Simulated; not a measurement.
# NaGeF3 (model cell, started as cubic perovskite with Ge in the octahedra), mode at q = (0, 0, -0.5) of 225.9i cm⁻¹, pattern of space group no. 63: energy from the parent against largest atomic shift, fitted and tested on a withheld row

System: NaGeF3 (model cell, started as cubic perovskite with Ge in the octahedra), mode at q = (0, 0, -0.5) of 225.9i cm⁻¹, pattern of space group no. 63, 2 Na, 2 Ge and 6 F in the cell. Cell as run: a = 4.341, b = 4.341, c = 8.681 Å, angles 90.0, 90.0, 90.0°, 10 atoms. From the study “NaGeF3 (model cell, started as cubic perovskite with Ge in the octahedra): following an unstable mode”.

Method: DFT PBEsol, scalar-relativistic, plane waves, PAW; PAW set soft_1. Settings shared by all rows: cutoff 420 eV. Each path keeps the symmetry of its pattern, so a lower phase may lie along a pattern not tried. The q mesh stands for a supercell only 8.7 Å across, so branches between the solved wavevectors are rough. The starting cell was built on a prototype and not taken from a measurement, so the phase need not exist.

Results; the value marked ? is withheld:

| largest atomic shift (Å) | energy from the parent (meV/atom) |
| --- | --- |
| 0 | 0.0 |
| 0.04 | ? |
| 0.08 | -4.5 |
| 0.14 | -12.1 |
| 0.22 | -21.0 |
| 0.32 | -10.6 |
| 0.45 | 105.9 |

Choose a law, fit it, and give the withheld energy from the parent (largest atomic shift = 0.04 Å).

**Law.** Measured from the parent, where it is zero, the energy is expanded in even powers of the amplitude, as for a mode whose two signs are alike. In symbols, E = c2 u² + c4 u⁴ + c6 u⁶, with energy from the parent in meV/atom.

**Fit.** Least squares on 5 rows gives c2 = -731.069, c4 = 6067.86 and c6 = 616.501.

| largest atomic shift (Å) | computed | fit | computed − fit |
| --- | --- | --- | --- |
| 0.08 | -4.5 | -4.43 | -0.07 |
| 0.14 | -12.1 | -11.99 | -0.11 |
| 0.22 | -21.0 | -21.10 | 0.10 |
| 0.32 | -10.6 | -10.57 | -0.03 |
| 0.45 | 105.9 | 105.90 | 0.00 |

The quadratic term is negative, so the parent is unstable along this mode; the fit's minimum lies at u = 0.244 Å, 21.9 meV/atom down.

**Prediction.** At largest atomic shift = 0.04 Å the law predicts -1.15 meV/atom. The computed value is -1.2 meV/atom, within one unit of its last digit of the prediction. The row lies between zero, where the law vanishes, and the first fitted row, so this is an interpolation. The miss is of the size of the rounding of the printed values.

Wall times in the study that this comes from, which may hold more runs than are used here (PBEsol, NaGeF3, cutoff 420 eV), all on 8 threads of Arm Neoverse V1, shared host:

| run | atoms | k-mesh | q-mesh | runs | wall time |
| --- | --- | --- | --- | --- | --- |
| SCF | 5 | 4×4×4 | – | 1 | 1.1 s |
| cell relaxation | 5 | 6×6×6 | – | 4 | 3.4 to 11 s each |
| cell relaxation | 5 | 8×8×8 | – | 1 | 2.5 s |
| DFPT phonons | 5 | 8×8×8 | – | 1 | 46 s |
| cell relaxation | 5 | 12×12×12 | – | 4 | 4.1 s to 7.1 min each |
| DFPT phonons | 5 | 12×12×12 | – | 1 | 1.9 min |
| DFPT phonons | 5 | 12×12×12 | 2×2×2 | 1 | 3.2 min |
| SCF | 5 | 12×12×12 | – | 22 | 1.8 to 13 s each |
| cell relaxation | 5 | 6×6×4 | – | 1 | 15 s |
| DFPT phonons | 5 | 6×6×4 | – | 1 | 44 s |
| DFPT phonons | 5 | 6×6×6 | – | 2 | 47 to 78 s each |
| SCF | 10 | 6×6×4 | – | 7 | 3.1 to 4.2 s each |

[Hosts, paths, dates, database ids (printed as entryN), source tags and the programs' standing remarks are cut or masked in the printed files.]
